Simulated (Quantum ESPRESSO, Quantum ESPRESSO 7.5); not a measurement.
# 1T-HfS2, 1 layer, stepped through biaxial strain

What law, if any, do the results for 1T-HfS2, 1 layer follow against biaxial strain?

Method: plane-wave DFT, PBE, GBRV ultrasoft pseudopotentials, in Quantum ESPRESSO 7.5.

### 1. The starting structure

The cell holds 3 atoms: 2 S and 1 Hf. Its edges and angles: a = 3.640 Å, b = 3.640 Å, c = 18.212 Å, α = 90.0°, β = 90.0°, γ = 120.0°. It derives from HfS2. Vacuum lies along c.

Set-up: Cell and atoms are first relaxed; each strained cell is then held and the atoms relax in it. A periodic run with 15 Å of vacuum in the starting cell gives the vacuum levels, and bands follow along a path.

Members -2, -1, 0, 1 and 2 took the same steps and show in the table alone.

### 2. Relaxing cell and ions of the reference

What the set-up leaves free in this member is relaxed.

ref.relax.in

```
&control
  prefix = 'ref.relax'
  outdir = './out'
  pseudo_dir = './pseudo'
  nstep = 80
  forc_conv_thr = 0.0004
  calculation = 'vc-relax'
  etot_conv_thr = 1e-06
/
&system
  ibrav = 0
  nat = 3
  ntyp = 2
  ecutwfc = 50
  ecutrho = 250
  occupations = 'smearing'
  smearing = 'fd'
  degauss = 0.004
/
&electrons
  conv_thr = 1e-09
  mixing_beta = 0.4
  electron_maxstep = 120
  mixing_mode = 'plain'
/
&ions
/
&cell
  cell_dofree = '2Dxy'
  press_conv_thr = 0.3
/
ATOMIC_SPECIES
  S   32.0600  s_pbe_v1.4.uspp.F.UPF
  Hf  178.4900  hf_pbe_v1.uspp.F.UPF
CELL_PARAMETERS angstrom
  3.64000000000000 0.00000000000000 0.00000000000000
  -1.82000000000000 3.15233246977536 0.00000000000000
  0.00000000000000 0.00000000000000 18.21215919074174
ATOMIC_POSITIONS crystal
  S   0.666666666700 0.333333333300 0.411812785154
  Hf  0.000000000000 0.000000000000 0.500000000000
  S   0.333333333300 0.666666666700 0.588187214846
K_POINTS automatic
  12 12 1 0 0 0
```

Command:

```
$ OMP_NUM_THREADS=1 mpirun -n 4 pw.x -nk 4 -in ref.relax.in > ref.relax.out
```

Output:

```text
Program PWSCF v.7.5 starts
[citation notice left out]

     Parallel version (MPI & OpenMP), running on       4 processor cores
     Number of MPI processes:                 4
     Threads/MPI process:                     1

     MPI processes distributed on     1 nodes
[...]
Current dimensions of program PWSCF are:
     Max number of different atomic species (ntypx) = 10
     Max number of k-points (npk) =  40000
     Max angular momentum in pseudopotentials (lmaxx) =  4
     Message from routine setup:
     using ibrav=0 with symmetry is DISCOURAGED, use correct ibrav instead

     K-points division:     npool     =       4
     Subspace diagonalization in iterative solution of the eigenvalue problem:
     a serial algorithm will be used

     G-vector sticks info
     --------------------
     sticks:   dense  smooth     PW     G-vecs:    dense   smooth      PW
     Sum         817     649    199                94133    67379   10867

     Using Slab Decomposition

     bravais-lattice index     =            0
     lattice parameter (alat)  =       6.8786  a.u.
     unit-cell volume          =    1410.2348 (a.u.)^3
     number of atoms/cell      =            3
     number of atomic types    =            2
     number of electrons       =        24.00
     number of Kohn-Sham states=           16
     kinetic-energy cutoff     =      50.0000  Ry
     charge density cutoff     =     250.0000  Ry
     scf convergence threshold =      1.0E-09
     mixing beta               =       0.4000
     number of iterations used =            8  plain     mixing
     energy convergence thresh.=      1.0E-06
     force convergence thresh. =      4.0E-04
     press convergence thresh. =      3.0E-01
     Exchange-correlation= SLA  PW   PBE  PBE
                           (   1   4   3   4   0   0   0)
     nstep                     =           80

     celldm(1)=   6.878603  celldm(2)=   0.000000  celldm(3)=   0.000000
     celldm(4)=   0.000000  celldm(5)=   0.000000  celldm(6)=   0.000000

     crystal axes: (cart. coord. in units of alat)
               a(1) = (   1.000000   0.000000   0.000000 )
               a(2) = (  -0.500000   0.866025   0.000000 )
               a(3) = (   0.000000   0.000000   5.003340 )

     reciprocal axes: (cart. coord. in units 2 pi/alat)
               b(1) = (  1.000000  0.577350 -0.000000 )
               b(2) = (  0.000000  1.154701  0.000000 )
               b(3) = (  0.000000 -0.000000  0.199866 )

     PseudoPot. # 1 for S  read from file:
     ./pseudo/s_pbe_v1.4.uspp.F.UPF
     Pseudo is Ultrasoft + core correction, Zval =  6.0
     Generated by new atomic code, or converted to UPF format
     Using radial grid of  907 points,  6 beta functions with:
                l(1) =   0
                l(2) =   0
                l(3) =   1
                l(4) =   1
                l(5) =   2
                l(6) =   2
     Q(r) pseudized with  8 coefficients,  rinner =    1.300   1.300   1.300
                                                       1.300   1.300

     PseudoPot. # 2 for Hf read from file:
     ./pseudo/hf_pbe_v1.uspp.F.UPF
     Pseudo is Ultrasoft + core correction, Zval = 12.0
     Generated by new atomic code, or converted to UPF format
     Using radial grid of  921 points,  8 beta functions with:
                l(1) =   0
                l(2) =   0
                l(3) =   0
                l(4) =   1
                l(5) =   1
                l(6) =   2
                l(7) =   2
                l(8) =   3
     Q(r) pseudized with  6 coefficients,  rinner =    1.200   1.200   1.200
                                                       1.200   1.200   1.200
                                                       1.200

     atomic species   valence    mass     pseudopotential
     S                 6.00    32.06000     S ( 1.00)
     Hf               12.00   178.49000     Hf( 1.00)

     12 Sym. Ops., with inversion, found

   Cartesian axes

     site n.     atom                  positions (alat units)
         1        S      tau(   1) = (   0.5000000   0.2886751   2.0604396  )
         2        Hf     tau(   2) = (   0.0000000   0.0000000   2.5016702  )
         3        S      tau(   3) = (  -0.0000000   0.5773503   2.9429009  )

     number of k points=    19  Fermi-Dirac smearing, width (Ry)=  0.0040
                       cart. coord. in units 2pi/alat
        k(    1) = (   0.0000000   0.0000000   0.0000000), wk =   0.0138889
        k(    2) = (   0.0000000   0.0962250   0.0000000), wk =   0.0833333
        k(    3) = (   0.0000000   0.1924501   0.0000000), wk =   0.0833333
        k(    4) = (   0.0000000   0.2886751   0.0000000), wk =   0.0833333
        k(    5) = (   0.0000000   0.3849002   0.0000000), wk =   0.0833333
        k(    6) = (   0.0000000   0.4811252   0.0000000), wk =   0.0833333
        k(    7) = (   0.0000000  -0.5773503   0.0000000), wk =   0.0416667
        k(    8) = (   0.0833333   0.1443376   0.0000000), wk =   0.0833333
        k(    9) = (   0.0833333   0.2405626   0.0000000), wk =   0.1666667
        k(   10) = (   0.0833333   0.3367877   0.0000000), wk =   0.1666667
[...]
k(   19) = (   0.3333333   0.5773503   0.0000000), wk =   0.0277778

     Dense  grid:    94133 G-vectors     FFT dimensions: (  36,  36, 180)

     Smooth grid:    67379 G-vectors     FFT dimensions: (  32,  32, 160)

     Estimated max dynamical RAM per process >     236.28 MB

     Estimated total dynamical RAM >     876.19 MB

     Check: negative core charge=   -0.000006

     Initial potential from superposition of free atoms

     starting charge      21.9999, renormalised to      24.0000

     negative rho (up, down):  1.183E-01 0.000E+00
     Starting wfcs are   21 randomized atomic wfcs

     total cpu time spent up to now is        3.2 secs

     per-process dynamical memory:    86.9 Mb

     Self-consistent Calculation

     iteration #  1     ecut=    50.00 Ry     beta= 0.40
     Davidson diagonalization with overlap
     ethr =  1.00E-02,  avg # of iterations =  4.1

     negative rho (up, down):  1.148E-01 0.000E+00

     total cpu time spent up to now is        4.7 secs

     total energy              =    -207.43629062 Ry
     estimated scf accuracy    <       1.06472999 Ry

     iteration #  2     ecut=    50.00 Ry     beta= 0.40
[...]
negative rho (up, down):  1.144E-01 0.000E+00

[...]
total energy              =    -207.44547802 Ry
     estimated scf accuracy    <       0.23634748 Ry

[...]
total energy              =    -207.51152902 Ry
     estimated scf accuracy    <          9.8E-09 Ry

[...]
iteration #  5     ecut=    50.00 Ry     beta= 0.40
[...]
negative rho (up, down):  1.165E-01 0.000E+00

[...]
End of self-consistent calculation

          k = 0.0000 0.0000 0.0000 (  8483 PWs)   bands (ev):

   -64.0536 -32.7062 -32.5996 -32.5996 -14.8466 -13.4642  -6.0616  -4.6818
    -4.6818  -2.9259  -2.1081  -2.1081   0.0046   0.0046   0.7557   3.0821

          k = 0.0000 0.0959 0.0000 (  8457 PWs)   bands (ev):

   -64.0532 -32.7039 -32.6118 -32.6024 -14.7686 -13.4704  -5.9759  -4.8486
    -4.6404  -2.7644  -2.6000  -2.2994   0.0309   0.2476   0.9111   3.1570

          k = 0.0000 0.1917 0.0000 (  8439 PWs)   bands (ev):

   -64.0521 -32.6976 -32.6450 -32.6098 -14.5491 -13.4866  -5.7481  -5.1452
    -4.5377  -3.5714  -2.6688  -2.5358  -0.1155   0.7541   1.2656   2.8043

          k = 0.0000 0.2876 0.0000 (  8403 PWs)   bands (ev):

   -64.0507 -32.6924 -32.6863 -32.6201 -14.2357 -13.5016  -5.6231  -5.2701
    -4.4359  -4.4197  -2.9780  -2.5821  -0.3684   1.2529   1.6136   2.9449

          k = 0.0000 0.3834 0.0000 (  8422 PWs)   bands (ev):

   -64.0492 -32.7347 -32.6797 -32.6302 -13.9278 -13.4786  -6.0334  -5.2364
    -4.5243  -4.4034  -3.1293  -2.9142  -0.5839   1.6412   1.8886   3.6003

          k = 0.0000 0.4793 0.0000 (  8436 PWs)   bands (ev):

   -64.0482 -32.7668 -32.6733 -32.6377 -13.7741 -13.3608  -6.5442  -5.1427
    -4.4320  -4.3093  -3.2477  -3.1550  -0.7107   1.9097   2.0365   4.0659

[...]
the Fermi energy is    -1.4585 ev

!    total energy              =    -207.51152902 Ry
     estimated scf accuracy    <          6.0E-12 Ry
     smearing contrib. (-TS)   =      -0.00000002 Ry
     internal energy E=F+TS    =    -207.51152900 Ry

     The total energy is F=E-TS. E is the sum of the following terms:
     one-electron contribution =    -637.53746147 Ry
     hartree contribution      =     318.45027942 Ry
     xc contribution           =     -92.62149178 Ry
     ewald contribution        =     204.19714483 Ry

     convergence has been achieved in   5 iterations

     negative rho (up, down):  1.165E-01 0.000E+00

     Forces acting on atoms (cartesian axes, Ry/au):

     atom    1 type  1   force =    -0.00000000   -0.00000000   -0.00000085
     atom    2 type  2   force =     0.00000000    0.00000000    0.00000000
     atom    3 type  1   force =     0.00000000   -0.00000000    0.00000085

     Total force =     0.000001     Total SCF correction =     0.000002
     SCF correction compared to forces is large: reduce conv_thr to get better values

     Computing stress (Cartesian axis) and pressure

     negative rho (up, down):  1.165E-01 0.000E+00
          total   stress  (Ry/bohr**3)                   (kbar)     P=        0.17
  -0.00000004  -0.00000000   0.00000000           -0.01       -0.00        0.00
  -0.00000000  -0.00000004   0.00000000           -0.00       -0.01        0.00
   0.00000000   0.00000000   0.00000355            0.00        0.00        0.52

     Energy error            =      4.7E-08 Ry
     Gradient error          =      8.5E-07 Ry/Bohr
     Cell gradient error     =      5.5E-03 kbar

     bfgs converged in  11 scf cycles and  10 bfgs steps
     (criteria: energy <  1.0E-06 Ry, force <  4.0E-04 Ry/Bohr, cell <  3.0E-01 kbar)

     End of BFGS Geometry Optimization

     Final enthalpy           =    -207.5115290237 Ry

     File ./out/ref.relax.bfgs deleted, as requested
Begin final coordinates
     new unit-cell volume =   1420.93384 a.u.^3 (   210.56067 Ang^3 )
     density =      1.91329 g/cm^3

CELL_PARAMETERS (angstrom)
   3.653781670  -0.000000000   0.000000000
  -1.826890835   3.164267746   0.000000000
   0.000000000   0.000000000  18.212159191

ATOMIC_POSITIONS (crystal)
S                0.6666666667        0.3333333333        0.4207611946
Hf               0.0000000000       -0.0000000000        0.5000000000
S                0.3333333333        0.6666666667        0.5792388054
End final coordinates

[...]
Final scf calculation at the relaxed structure.
     The G-vectors are recalculated for the final unit cell
     Results may differ from those at the preceding step.

     G-vector sticks info
     --------------------
     sticks:   dense  smooth     PW     G-vecs:    dense   smooth      PW
     Sum         823     661    199                94787    67919   10975

     Using Slab Decomposition

     bravais-lattice index     =            0
     lattice parameter (alat)  =       6.8786  a.u.
     unit-cell volume          =    1420.9338 (a.u.)^3
     number of atoms/cell      =            3
     number of atomic types    =            2
     number of electrons       =        24.00
     number of Kohn-Sham states=           16
     kinetic-energy cutoff     =      50.0000  Ry
     charge density cutoff     =     250.0000  Ry
     scf convergence threshold =      1.0E-11
     mixing beta               =       0.4000
     number of iterations used =            8  plain     mixing
     press convergence thresh. =      3.0E-01
     Exchange-correlation= SLA  PW   PBE  PBE
                           (   1   4   3   4   0   0   0)

     celldm(1)=   6.878603  celldm(2)=   0.000000  celldm(3)=   0.000000
     celldm(4)=   0.000000  celldm(5)=   0.000000  celldm(6)=   0.000000

     crystal axes: (cart. coord. in units of alat)
               a(1) = (   1.003786  -0.000000   0.000000 )
               a(2) = (  -0.501893   0.869304   0.000000 )
               a(3) = (   0.000000   0.000000   5.003340 )

     reciprocal axes: (cart. coord. in units 2 pi/alat)
               b(1) = (  0.996228  0.575173 -0.000000 )
               b(2) = (  0.000000  1.150345 -0.000000 )
               b(3) = ( -0.000000 -0.000000  0.199866 )

     PseudoPot. # 1 for S  read from file:
     ./pseudo/s_pbe_v1.4.uspp.F.UPF
     Pseudo is Ultrasoft + core correction, Zval =  6.0
     Generated by new atomic code, or converted to UPF format
     Using radial grid of  907 points,  6 beta functions with:
                l(1) =   0
                l(2) =   0
                l(3) =   1
                l(4) =   1
                l(5) =   2
                l(6) =   2
     Q(r) pseudized with  8 coefficients,  rinner =    1.300   1.300   1.300
                                                       1.300   1.300

     PseudoPot. # 2 for Hf read from file:
     ./pseudo/hf_pbe_v1.uspp.F.UPF
     Pseudo is Ultrasoft + core correction, Zval = 12.0
     Generated by new atomic code, or converted to UPF format
     Using radial grid of  921 points,  8 beta functions with:
                l(1) =   0
                l(2) =   0
                l(3) =   0
                l(4) =   1
                l(5) =   1
                l(6) =   2
                l(7) =   2
                l(8) =   3
     Q(r) pseudized with  6 coefficients,  rinner =    1.200   1.200   1.200
                                                       1.200   1.200   1.200
                                                       1.200

     atomic species   valence    mass     pseudopotential
     S                 6.00    32.06000     S ( 1.00)
     Hf               12.00   178.49000     Hf( 1.00)

     12 Sym. Ops., with inversion, found

   Cartesian axes

     site n.     atom                  positions (alat units)
         1        S      tau(   1) = (   0.5018931   0.2897681   2.1052115  )
         2        Hf     tau(   2) = (   0.0000000  -0.0000000   2.5016702  )
         3        S      tau(   3) = (  -0.0000000   0.5795362   2.8981289  )

     number of k points=    19  Fermi-Dirac smearing, width (Ry)=  0.0040
                       cart. coord. in units 2pi/alat
        k(    1) = (   0.0000000   0.0000000   0.0000000), wk =   0.0138889
        k(    2) = (   0.0000000   0.0958621   0.0000000), wk =   0.0833333
        k(    3) = (   0.0000000   0.1917242   0.0000000), wk =   0.0833333
        k(    4) = (
```

The job ended after 3.7 min (4 MPI ranks of Intel Xeon Platinum 8375C at 2.90GHz (Ice Lake), shared host; peak memory 1.1 GiB; 15 min of CPU time).

The steps of the relaxation:

```
step  energy less that of the first step (eV)  largest force (eV/Å)  volume (Å³)
   1                                   0.0000                1.7017       208.98
   2                                  -0.1158                1.3121       207.82
   3                                  -0.2054                0.8574       206.68
   4                                  -0.2633                0.1322       205.35
   5                                  -0.2657                0.0386       205.60
   6                                  -0.2689                0.0352       206.49
   7                                  -0.2726                0.0723       208.00
   8                                  -0.2752                0.0549       210.21
   9                                  -0.2755                0.0206       210.59
  10                                  -0.2755                0.0017       210.59
  11                                  -0.2755                0.0000       210.56
  12                                  -0.2752                0.0006       210.56
```

```csv
cell as run,before,after,change
a (Å),3.640,3.654,+0.4 %
b (Å),3.640,3.654,+0.4 %
```

The atoms that moved most (Å, along periodic axes as changes of fractional coordinates times the final cell, across vacuum about the mean position):

```
atom     dx     dy      dz  length
  S3  0.000  0.000  -0.163   0.163
  S1  0.000  0.000   0.163   0.163
```

Final coordinates:

```
CELL_PARAMETERS angstrom
3.65378 0.00000 0.00000
-1.82689 3.16427 0.00000
0.00000 0.00000 18.21216
ATOMIC_POSITIONS crystal
S 0.66667 0.33333 0.42076
Hf 0.00000 0.00000 0.50000
S 0.33333 0.66667 0.57924
```

 The last row is no step: it is a fresh SCF in the final cell with a new plane-wave basis, +0 meV from the row before.

This step gave:

```
free energy  : -2823.3379 eV
Fermi energy : -1.459 eV
```

(Part 1 of 6 ends here.)

[Logs are printed without paths, hosts, clocks, repeated set-up lines and the standing remarks that a program may print on its own settings, such as how far it seeks lower states.]

[Hosts, paths, dates, database ids (printed as entryN), source tags and the programs' standing remarks are cut or masked in the printed files.]

[Maps of the electrostatic potential energy from the unnamed code leave out the sawtooth potential of an applied field or a dipole correction, so their vacuum need not be flat; planar profiles and work functions include it.]
